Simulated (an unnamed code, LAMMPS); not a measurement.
# Amorphous polyfuran (as short chains C26O6H18) at 500 K (150 atoms): cheaper and dearer calculations compared, part 2 of 4

One fixed geometry of amorphous polyfuran (as short chains C26O6H18) at 500 K (150 atoms) is solved on a ladder of settings. A setting counts as converged where the r.m.s. difference of forces stays under 1 % of the r.m.s. force.

unnamed code; Kohn-Sham DFT, PBE+D3(BJ), PAW (set soft_2), plane waves.

The cell: 78 C, 18 O and 54 H. The network of contacts between molecules at the start is that of the classical potential that made the cell. The density was typed from a rule of thumb and may lie off the real one at this temperature. Only the Γ point is sampled in the main run, in a cell whose shortest periodic width is 12 Å.

So far. Step 3 (Plane-wave single point): The r.m.s. force component of 1.3 eV/Å and the pressure of 2.1 GPa set the scale for the differences below.

### Step 4. Charge -1 (smearing 0.025 eV, spin polarised)

One electron is added with the atoms held, which probes the frontier levels; spin is allowed. Besides, the occupations change to fermi-dirac smearing of 0.025 eV.

The input, input.yaml:

```yaml
crystal:
  lattice:
    - [12.1995, 0.0, 0.0]
    - [0.0, 12.1995, 0.0]
    - [0.0, 0.0, 12.1995]
  atoms:
    [... the 150 atom lines of step 3 ...]
total_charge: -1
kpoints:
  mp_grid: { grid: [1, 1, 1] }
hamiltonian:
  xc: pbe
  dispersion: d3bj
scf:
  occupations: { method: fermi_dirac, width: 0.025 }
  lower_state_search: "off"
output:
  forces: true
  stress: true
  populations: true
  dos:
    method: { smearing: { sigma: 0.15 } }
    de: 0.1
    projected: { site_lists: { C: [C], H: [H], O: [O] } }
  eigenvalues: true
  write_density: true
  write_potential: true
  volumetric_format: npy
magnetization:
  spin_polarized: true
```

Run with:

```
> dft run input.yaml --threads 4 --pin off --max-ram 8192MiB --backend cpu --events-out ev --progress --plain --runs-dir out
```

Numbers of over 12 decimals in the logs are rounded to 6 here.

What it wrote:

```text
[...]
Crystal: 150 atoms, lattice volume = 1815.625 Å³
Basis set: ecut = 420 eV, 35513 PW (Γ), exchange–correlation on 180×180×180 points (8 copies of the dense FFT grid, shifted against one another)
Bands: 388, of which v1, the nominal top of the filled ones, is band 238 counted from 1 (237 counted from 0)
Symmetry: 1 space group operations
[...]
k-points: 1
[...]
SCF iter   1: F=—  HF=-30739.888360 eV  |F-HF|=—  |Δ(HF+E_count)|=         —  Δρ=6.53e-2 (↑6.53e-2 ↓6.53e-2)  dr2=4.30e2  dr2_m=0.00e0  M=0.000 μB ∫|m|=0.000 μB  β_m=0.30  ethr=3.10e-3  ⟨swp⟩=6.0  Hψ=1781  notcnv=0  defer=36
[...]
spin=Collinear: Resta preconditioning applied to the charge; magnetization (m = ρ↑ − ρ↓) channel mixes plain (no charge-response kernel on spin).
SCF iter   2: F=—  HF=-30649.029048 eV  |F-HF|=—  |Δ(HF+E_count)|=    9.09e1  Δρ=3.62e-2 (↑3.62e-2 ↓3.62e-2)  dr2=9.23e1  dr2_m=0.00e0  M=0.000 μB ∫|m|=0.000 μB  β_m=0.39  ethr=3.10e-3  ⟨swp⟩=3.0  Hψ=766  notcnv=0  defer=137
SCF iter   3: F=—  HF=-30621.379469 eV  |F-HF|=—  |Δ(HF+E_count)|=    2.76e1  Δρ=1.62e-2 (↑1.62e-2 ↓1.62e-2)  dr2=1.77e1  dr2_m=0.00e0  M=0.000 μB ∫|m|=0.000 μB  β_m=0.47  ethr=3.10e-3  ⟨swp⟩=3.0  Hψ=687  notcnv=0  defer=137
[...]
SCF iter  31: F=-30615.695067 eV  HF=-30615.695067 eV  |F-HF|=2.81e-8  |Δ(HF+E_count)|=  9.64e-10  Δρ=5.81e-7 (↑5.81e-7 ↓2.42e-7)  dr2=3.13e-8  dr2_m=1.56e-9  M=0.649 μB ∫|m|=0.769 μB  β_m=0.46  ethr=5.30e-12  ⟨swp⟩=5.5  Hψ=3179  notcnv=0
SCF iter  32: F=-30615.695067 eV  HF=-30615.695067 eV  |F-HF|=2.19e-9  |Δ(HF+E_count)|=  9.39e-10  Δρ=2.06e-7 (↑2.06e-7 ↓1.53e-7)  dr2=2.67e-9  dr2_m=3.93e-10  M=0.649 μB ∫|m|=0.769 μB  ethr=5.30e-12  ⟨swp⟩=5.5  Hψ=3156  notcnv=0
SCF 1 converged in 32 iterations: F = -30615.695067 eV  dr2 = 2.67e-9
[...]
SCF converged after 32 iterations
Magnetization: 0.6490 μB (237.8245 up, 237.1755 down)
Absolute magnetization: 0.7692 μB (∫|ρ↑−ρ↓|, with the PAW one-centre terms)
[...]
Per-site moments (μB) at R_I (Å): [(-2.019280116749943e-5, 0.465808), (0.000677351, 0.557320), (-6.612298117165293e-5, 0.431242), (0.000367841, 0.459622), (0.000168998, 0.549678), [...]
Free energy (F): -30615.695067 eV
[...]
Internal energy: -30615.638757 eV  (E = F + TS)
E sigma→0 (E₀):  -30615.666912 eV
Entropy (-TS):   -0.056309 eV (-0.375 meV/atom)
Fermi energy:    3.094124 eV
[...]
Σ components = -30615.695067   (vs F -30615.695067, Δ=0.00e0)
--- Forces (eV/Å), atoms counted from 1 ---
  atom   1  C      2.10315730    -0.53622817     2.59214955
  atom   2  C      1.53190362    -0.30845079     2.10909658
  atom   3  C     -0.58842156     3.64534046    -1.26241118
  atom   4  C     -1.78696938    -3.85897067     0.06259743
[...]
atom 150  H      0.01248530     0.21309430    -0.71948774
  max |Σ_I F_I| component: 1.71e-5 eV/Å
--- Stress (GPa, compression-positive) ---
        2.553137      -0.424095      -0.035897
       -0.424096       3.476310       1.449087
       -0.035897       1.449086       0.384463
  P = ⅓ Tr σ = 2.1380 GPa (21.380 kbar)
--- Band table (eV) ---
[...]
--- Löwdin populations: 150 sites ---
  site symbol       q [e]    m [muB]
     0      C      4.4356    -0.0001
     1      C      3.7806     0.0019
     2      C      4.2122    -0.0004
[...]
149      H      0.7904     0.0000
  spilling = 0.012497 (of n_electrons = 475.000000)
```

Run time: 1.8 min. Hardware: 4 threads of Arm Neoverse V2, shared host; peak memory 3.8 GiB.

The program notes that spin was on with no starting moments.

Keys that differ from the reference: magnetization.spin_polarized = true, scf.lower_state_search = "off", scf.occupations.method = "fermi_dirac", scf.occupations.width = 0.025 and total_charge = -1.

Forces differ from the reference by 94 meV/Å r.m.s., 7.2 % of their size. It took 1.8 min and 32 cycles; the reference's time can't be set against it, since the two runs asked for unlike analyses. The charged cell sits on a uniform background, and 6 levels, counted over both spins, are partly filled, with a moment of 0.65 μB; smearing, self-interaction or a start without moments can each leave the charge so.

Read from the output:

```yaml
free_energy: -30615.6951 eV
free_energy_per_atom: -204.1046 eV/atom
scf_cycles: 32
pressure: 2.138 GPa
r_m_s_force_component: 1.303 eV/Å
longest_force: 4.711 eV/Å
fermi_energy: 3.094 eV
levels_partly_filled_by_over_2_per_cent: 6
total_moment: 0.649 μB
absolute_moment: 0.7692 μB
spilling_of_the_projection: 0.0125
```

Length of the force by element and coordination:

| element | coordination | atoms | mean length of the force (eV/Å) | spread | least | most |
| --- | --- | --- | --- | --- | --- | --- |
| C | all | 78 | 2.41 | 0.927 | 0.449 | 4.34 |
| C | 3 | 72 | 2.38 | 0.912 | 0.449 | 4.32 |
| C | 4 | 6 | 2.78 | 1.01 | 1.19 | 4.34 |
| H | all | 54 | 1.12 | 0.734 | 0.132 | 4.00 |
| O | all | 18 | 2.63 | 1.14 | 0.669 | 4.71 |

Löwdin charges by element and coordination (they lack the spilled electrons, 0.040 e an atom on average):

| element | coordination | atoms | mean charge (e) | spread | least | most |
| --- | --- | --- | --- | --- | --- | --- |
| C | all | 78 | -0.0327 | 0.226 | -0.498 | 0.255 |
| C | 3 | 72 | 0.0033 | 0.196 | -0.215 | 0.255 |
| C | 4 | 6 | -0.466 | 0.0199 | -0.498 | -0.436 |
| H | all | 54 | 0.205 | 0.0139 | 0.169 | 0.248 |
| O | all | 18 | -0.199 | 0.0218 | -0.251 | -0.173 |

Density of states as counts of states in windows of 1 eV (from the Fermi level), total and the larger projections:

| from (eV) | to (eV) | total up | total down | C p | O p | H s | C s |
| --- | --- | --- | --- | --- | --- | --- | --- |
| -18 | -17 | 21.0 | 21.1 | 10.0 | 2.6 | 2.5 | 23.3 |
| -17 | -16 | 7.1 | 7.1 | 3.9 | 1.8 | 1.1 | 7.1 |
| -16 | -15 | 3.2 | 3.2 | 2.1 | 0.7 | 0.6 | 2.9 |
| -15 | -14 | 5.9 | 5.9 | 3.6 | 1.6 | 1.4 | 5.0 |
| -14 | -13 | 6.9 | 6.7 | 6.8 | 2.1 | 1.1 | 3.3 |
| -13 | -12 | 13.1 | 13.2 | 12.5 | 4.9 | 2.5 | 5.8 |
| -12 | -11 | 16.3 | 16.2 | 15.1 | 5.8 | 4.3 | 5.5 |
| -11 | -10 | 11.3 | 11.4 | 11.5 | 4.1 | 3.1 | 2.7 |
| -10 | -9 | 13.6 | 13.4 | 15.0 | 9.2 | 1.3 | 0.9 |
| -9 | -8 | 21.4 | 21.4 | 25.4 | 9.0 | 5.9 | 1.9 |
| -8 | -7 | 29.7 | 29.9 | 36.2 | 9.4 | 11.5 | 1.4 |
| -7 | -6 | 25.1 | 25.1 | 27.9 | 13.8 | 6.1 | 0.6 |
| -6 | -5 | 5.9 | 5.6 | 6.5 | 4.1 | 0.4 | 0.1 |
| -5 | -4 | 20.9 | 21.0 | 30.7 | 10.4 | 0.3 | 0.2 |
| -4 | -3 | 5.1 | 5.2 | 9.4 | 0.6 | 0.2 | 0.0 |
| -3 | -2 | 5.7 | 5.8 | 10.8 | 0.3 | 0.3 | 0.1 |
| -2 | -1 | 2.1 | 2.2 | 4.1 | 0.1 | 0.0 | 0.0 |
| -1 | 0 | 0.9 | 0.5 | 1.0 | 0.2 | 0.0 | 0.0 |
| 0 | 1 | 6.3 | 6.6 | 10.0 | 2.0 | 0.3 | 0.1 |
| 1 | 2 | 9.4 | 9.3 | 12.0 | 1.3 | 1.9 | 0.8 |
| 2 | 3 | 16.7 | 16.8 | 16.5 | 1.2 | 4.8 | 2.1 |
| 3 | 4 | 21.6 | 21.5 | 17.2 | 1.6 | 6.1 | 3.3 |
| 4 | 5 | 22.0 | 22.1 | 14.2 | 1.5 | 6.6 | 3.6 |

Between -26 and -18 eV lie 33 more states.

The levels nearest the highest filled one (over half full), pooled over k-points and spins:

| level less the highest filled one (eV) | occupation |
| --- | --- |
| -0.605 | 1 |
| -0.579 | 1 |
| -0.297 | 1 |
| -0.265 | 1 |
| -0.0431 | 1 |
| 0 | 1 |
| 1.58 | 0.408 |
| 1.58 | 0.332 |
| 1.62 | 0.093 |
| 1.63 | 0.085 |
| 1.64 | 0.053 |
| 1.65 | 0.03 |

Spin density in the ab plane at fractional z = 0.470, with atoms of C and H and O within 0.2 Å of it.

Ten even steps from '0' (-0.35 × 1e-2 e/Å³) to '9' (2.80 × 1e-2 e/Å³), each cell a mean:
```
1111111113211111111111111111111111
1111138211113321111111111111111111
1111112111112211111111111111111111
1111111210011111111111111111111111
1111112520001111111111111111111111
3621101111001111111111100124311111
1210111111111111111111000012211111
2111000111111111111111100011000135
4111242111111111111111121111000259
1001464111111111111111242112111122
0001222111111111111111111112111111
0001111111111111111111111111111111
1111111111111111111111111111111111
1111111111111111111111111111111111
1111111111111111111111111111112211
1111111110111111111111111111113211
1111111100122111111111111111111111
1111112100111111111111111111111121
1111123211111111111111111111113332
1111123211111111111111111111123211
1111111111211111111111111111122111
1111111113421111111111111111111111
1111111111221111111111111111111111
0111111115521111111111111111111111
```
Columns run along a (12.2 Å), rows up along b (12.2 Å). Atoms in or near the plane, at fractional coordinates: C at (0.60, 0.14), C at (0.87, 0.32), C at (0.92, 0.22), H at (0.00, 0.01), C at (0.23, 0.29), C at (0.27, 0.11), C at (0.28, 0.99), C at (0.33, 0.82), C at (0.21, 0.82), O at (0.18, 0.92), C at (0.14, 0.73), O at (0.03, 0.75), C at (0.69, 0.72), H at (0.19, 0.36).

Valence density in the ab plane at fractional z = 0.470, with atoms of C and H and O within 0.2 Å of it. It is the smooth field of the valence electrons, not physical close to the nuclei.

Ten steps, logarithmic in the rise over the least value, from '0' (0.0 e/Å³) to '9' (6.3 e/Å³), each cell a mean:
```
3212477766776554210122100000000123
0013699865666665310000000000000001
0012578754567643100000000001111000
2222356766677531000001111124542101
6764467777777531000124433456653114
9987677655567531000246666677653236
8987776422245420000135677777764346
7655665310011100000024677556776666
6545665421000000011124677656666667
6665665432000000134445677789754445
5555443321000000245666655689742123
3433211100000000124676532356421012
2221000000000000013566420112110001
1100011100000000001233200001111111
0000135432110000001111000013444321
0000257654322100122210000124676532
1000246776543210134431000024677653
3100136776543211134543100012467765
3211246665433211234554310001356775
2101245665444321135676421000245664
1000135677654310135677531000123432
1100123567653100023566531000012222
4210012467642100012466521000011234
5311123467754221111345420000001245
```
Columns run along a (12.2 Å), rows up along b (12.2 Å). Atoms in or near the plane, at fractional coordinates: C at (0.60, 0.14), C at (0.87, 0.32), C at (0.92, 0.22), H at (0.00, 0.01), C at (0.23, 0.29), C at (0.27, 0.11), C at (0.28, 0.99), C at (0.33, 0.82), C at (0.21, 0.82), O at (0.18, 0.92), C at (0.14, 0.73), O at (0.03, 0.75), C at (0.69, 0.72), H at (0.19, 0.36).

### Step 5. K-mesh 2×2×2

A denser mesh tests the sampling of the Brillouin zone.

input.yaml, the sections that differ from step 4:

```yaml
kpoints:
  mp_grid: { grid: [2, 2, 2] }
scf:
  occupations: { method: fixed }
output:
  forces: true
  stress: true
  populations: true
  dos:
    method: { smearing: { sigma: 0.1 } }
    de: 0.1
    projected: { site_lists: { C: [C], H: [H], O: [O] } }
  eigenvalues: true
# crystal, hamiltonian: as in step 4
# total_charge: removed
# magnetization: removed
```

What it wrote:

```text
[...]
Crystal: 150 atoms, lattice volume = 1815.625 Å³
Basis set: ecut = 420 eV, 35513 PW (Γ), exchange–correlation on 180×180×180 points (8 copies of the dense FFT grid, shifted against one another)
Bands: 387, of which v1, the nominal top of the filled ones, is band 237 counted from 1 (236 counted from 0)
Symmetry: 1 space group operations
[...]
k-points: 8
[...]
SCF iter   1: F=—  HF=-30619.141563 eV  |F-HF|=—  |Δ(HF+E_count)|=         —  Δρ=1.08e-2  dr2=2.01e0  ethr=1.77e-3  ⟨swp⟩=5.0  Hψ=10859  notcnv=0  defer=1184
[...]
SCF iter  10: F=—  HF=-30618.728638 eV  |F-HF|=—  |Δ(HF+E_count)|=   1.45e-7  Δρ=2.49e-6  dr2=1.44e-7  ethr=1.66e-10  ⟨swp⟩=2.0  Hψ=3798  notcnv=0  defer=1139
SCF iter  11: F=-30618.728638 eV  HF=-30618.728638 eV  |F-HF|=1.25e-8  |Δ(HF+E_count)|=   1.16e-8  Δρ=1.00e-6  dr2=2.18e-8  ethr=2.11e-11  ⟨swp⟩=18.6  Hψ=21861  notcnv=0
SCF 1 converged in 11 iterations: F = -30618.728638 eV  dr2 = 2.18e-8
[...]
SCF converged after 11 iterations
Free energy (F): -30618.728638 eV
[...]
Internal energy: -30618.728638 eV  (E = F + TS)
E sigma→0 (E₀):  -30618.728638 eV
Fermi energy:    1.394129 eV
[...]
Σ components = -30618.728638   (vs F -30618.728638, Δ=0.00e0)
--- Forces (eV/Å), atoms counted from 1 ---
  atom   1  C      2.12187013    -0.51458353     2.59079501
  atom   2  C      1.43898393    -0.24960263     2.11395432
  atom   3  C     -0.57425978     3.63616671    -1.26825587
  atom   4  C     -1.81667765    -3.76401191     0.07691681
[...]
atom 150  H      0.01159072     0.21826018    -0.71252198
  max |Σ_I F_I| component: 6.93e-5 eV/Å
--- Stress (GPa, compression-positive) ---
        2.504342      -0.359743       0.004359
       -0.359744       3.292990       1.450100
        0.004359       1.450099       0.396289
  P = ⅓ Tr σ = 2.0645 GPa (20.645 kbar)
--- Band table (eV; the first three rows and the last of 8) ---
[...]
--- Löwdin populations: 150 sites ---
  site symbol       q [e]
     0      C      4.4332
     1      C      3.7714
     2      C      4.2072
[...]
149      H      0.7892
  spilling = 0.012560 (of n_electrons = 474.000000)
```

Wall time 4.2 min (4 threads); peak memory 5.7 GiB; 16 min of CPU time.

The program notes that it cut back its work space to fit the memory limit.

Forces differ from the reference by 12 meV/Å r.m.s., 0.92 % of their size, within a tolerance of 1 %; the energy by -0.12 meV/atom and the gap by -0.068 eV. It took 4.2 min and 11 cycles; the reference's time can't be set against it, since the two runs asked for unlike analyses.

### Step 6. Cutoff 350 eV

A lower cutoff means fewer plane waves; the question is what that does to the forces. It goes from 420 to 350 eV.

input.yaml, the sections that differ from step 5:

```yaml
kpoints:
  mp_grid: { grid: [1, 1, 1] }
output:
  forces: true
  stress: true
  populations: intrinsic
  dos:
    method: { smearing: { sigma: 0.15 } }
    de: 0.1
    projected: { site_lists: { C: [C], H: [H], O: [O] } }
  eigenvalues: true
basis:
  ecutwfc: "350 eV"
# crystal, hamiltonian, scf: as in step 5
```

What it wrote:

```text
Warning: basis.ecutwfc = 350 eV is below the records' recommended 420 eV, and the density's cutoff is lower with it unless basis.ecutrho_ratio is high enough to keep the records' density cutoff: compare with a run at a higher cutoff
[...]
Crystal: 150 atoms, lattice volume = 1815.625 Å³
Basis set: ecut = 350 eV, 27081 PW (Γ), exchange–correlation on 150×150×150 points (8 copies of the dense FFT grid, shifted against one another)
Bands: 387, of which v1, the nominal top of the filled ones, is band 237 counted from 1 (236 counted from 0)
Symmetry: 1 space group operations
[...]
k-points: 1
[...]
SCF iter   1: F=—  HF=-30615.038068 eV  |F-HF|=—  |Δ(HF+E_count)|=         —  Δρ=1.17e-2  dr2=2.12e0  ethr=1.77e-3  ⟨swp⟩=5.0  Hψ=1354  notcnv=0  defer=148
[...]
SCF iter  10: F=—  HF=-30614.631460 eV  |F-HF|=—  |Δ(HF+E_count)|=   1.12e-7  Δρ=2.31e-6  dr2=1.24e-7  ethr=1.57e-10  ⟨swp⟩=2.0  Hψ=476  notcnv=0  defer=141
SCF iter  11: F=-30614.631460 eV  HF=-30614.631460 eV  |F-HF|=1.24e-8  |Δ(HF+E_count)|=   1.82e-8  Δρ=9.99e-7  dr2=2.14e-8  ethr=2.11e-11  ⟨swp⟩=19.0  Hψ=2671  notcnv=0
SCF 1 converged in 11 iterations: F = -30614.631460 eV  dr2 = 2.14e-8
[...]
SCF converged after 11 iterations
Free energy (F): -30614.631460 eV
[...]
Internal energy: -30614.631460 eV  (E = F + TS)
E sigma→0 (E₀):  -30614.631460 eV
Fermi energy:    1.363368 eV
[...]
Σ components = -30614.631460   (vs F -30614.631460, Δ=0.00e0)
--- Forces (eV/Å), atoms counted from 1 ---
  atom   1  C      2.07896867    -0.53823169     2.57641271
  atom   2  C      1.49008907    -0.26969383     2.14735447
  atom   3  C     -0.58067700     3.63188171    -1.26599425
  atom   4  C     -1.81152750    -3.78442140     0.06602548
[...]
atom 150  H     -0.01879028     0.23819631    -0.71193033
  max |Σ_I F_I| component: 7.89e-5 eV/Å
--- Stress (GPa, compression-positive) ---
        2.647715      -0.406357      -0.002012
       -0.406358       3.575716       1.455578
       -0.002011       1.455577       0.535319
  P = ⅓ Tr σ = 2.2529 GPa (22.529 kbar)
--- Band table (eV) ---
[...]
--- intrinsic populations: 150 sites ---
  site symbol       q [e]
     0      C      4.4943
     1      C      3.8131
     2      C      4.2636
[...]
149      H      0.8034
  spilling = 0.000000 (of n_electrons = 474.000000)
```

It took 20 s on 4 threads; peak memory 1.7 GiB; 76 s of CPU time.

The program notes that the cutoff lies under the one recommended for these potentials.

Forces differ from the reference by 23 meV/Å r.m.s., 1.8 % of their size, over a tolerance of 1 %; the energy by +27 meV/atom and the pressure by +0.19 GPa.

### Step 7. Functional r2SCAN+D3(BJ) (500 eV)

The meta-GGA r2SCAN uses the kinetic energy density as well as the density and its gradient. Besides, the parameters of the dispersion term change with the functional and the cutoff goes from 420 to 500 eV.

This step: Kohn-Sham DFT, r2SCAN+D3(BJ), PAW (set soft_2), plane waves (unnamed code).

Changes to input.yaml since step 6:

```diff
@@ -10,3 +10,3 @@
 hamiltonian:
-  xc: pbe
+  xc: r2scan
   dispersion: d3bj
@@ -17,3 +17,3 @@
   stress: true
-  populations: intrinsic
+  populations: true
   dos:
@@ -23,3 +23 @@
   eigenvalues: true
-basis:
-  ecutwfc: "350 eV"
```

What it wrote:

```text
Warning: the engine holds no damping parameters fitted to this dispersion correction and functional, so the run takes those fitted to r2scan beside the three-body term, which d3bj leaves out (hamiltonian.dispersion, under Limitations)
[...]
Crystal: 150 atoms, lattice volume = 1815.625 Å³
Basis set: ecut = 500 eV, 46297 PW (Γ), exchange–correlation on 360×360×360 points (64 copies of the dense FFT grid, shifted against one another)
Bands: 387, of which v1, the nominal top of the filled ones, is band 237 counted from 1 (236 counted from 0)
Symmetry: 1 space group operations
[...]
k-points: 1
[...]
SCF iter   1: F=—  HF=-30690.288624 eV  |F-HF|=—  |Δ(HF+E_count)|=         —  Δρ=9.49e-3  dr2=1.20e0  dr2_τ=1.87e1  ethr=1.77e-3  ⟨swp⟩=5.0  Hψ=1377  notcnv=0  defer=148
[...]
SCF iter  10: F=—  HF=-30690.383620 eV  |F-HF|=—  |Δ(HF+E_count)|=   2.15e-6  Δρ=2.54e-6  dr2=1.57e-7  dr2_τ=1.78e-8  ethr=2.33e-10  ⟨swp⟩=2.0  Hψ=483  notcnv=0  defer=141
SCF iter  11: F=-30690.383621 eV  HF=-30690.383621 eV  |F-HF|=9.15e-8  |Δ(HF+E_count)|=   4.58e-7  Δρ=1.13e-6  dr2=3.17e-8  dr2_τ=3.20e-9  ethr=2.11e-11  ⟨swp⟩=20.0  Hψ=2759  notcnv=0
SCF 1 converged in 11 iterations: F = -30690.383621 eV  dr2 = 3.17e-8
[...]
SCF converged after 11 iterations
Free energy (F): -30690.383621 eV
[...]
Internal energy: -30690.383621 eV  (E = F + TS)
E sigma→0 (E₀):  -30690.383621 eV
Fermi energy:    1.255719 eV
[...]
Σ components = -30690.383621   (vs F -30690.383621, Δ=0.00e0)
--- Forces (eV/Å), atoms counted from 1 ---
  atom   1  C      2.24491282    -0.47852614     2.69396176
  atom   2  C      1.19250381    -0.36052986     2.12364793
  atom   3  C     -0.48834883     3.91397314    -1.27905035
  atom   4  C     -1.89896214    -3.69255718     0.14383322
[...]
atom 150  H      0.23451613     0.12565825    -0.77192283
  max |Σ_I F_I| component: 2.33e-4 eV/Å
--- Stress (GPa, compression-positive) ---
        0.717769      -0.108872       0.176898
       -0.108872       0.686312       1.671595
        0.176899       1.671595      -1.175979
  P = ⅓ Tr σ = 0.0760 GPa (0.760 kbar)
--- Band table (eV) ---
[...]
--- Löwdin populations: 150 sites ---
  site symbol       q [e]
     0      C      4.4295
     1      C      3.7578
     2      C      4.2094
[...]
149      H      0.7889
  spilling = 0.012661 (of n_electrons = 474.000000)
```

It took 62 s on 4 threads; peak memory 4.6 GiB; 4.1 min of CPU time.

Notices of the run: dispersion damping borrowed.

Forces differ from the reference by 138 meV/Å r.m.s., 11 % of their size; the pressure by -2.0 GPa and the gap by +0.087 eV. It took 62 s and 11 cycles; the reference's time can't be set against it, since the two runs asked for unlike analyses.

(Part 2 of 4 ends here.)

[Logs are printed without paths, hosts, clocks, repeated set-up lines and the standing remarks that a program may print on its own settings, such as how far it seeks lower states.]

[Hosts, paths, dates, database ids (printed as entryN), source tags and the programs' standing remarks are cut or masked in the printed files.]
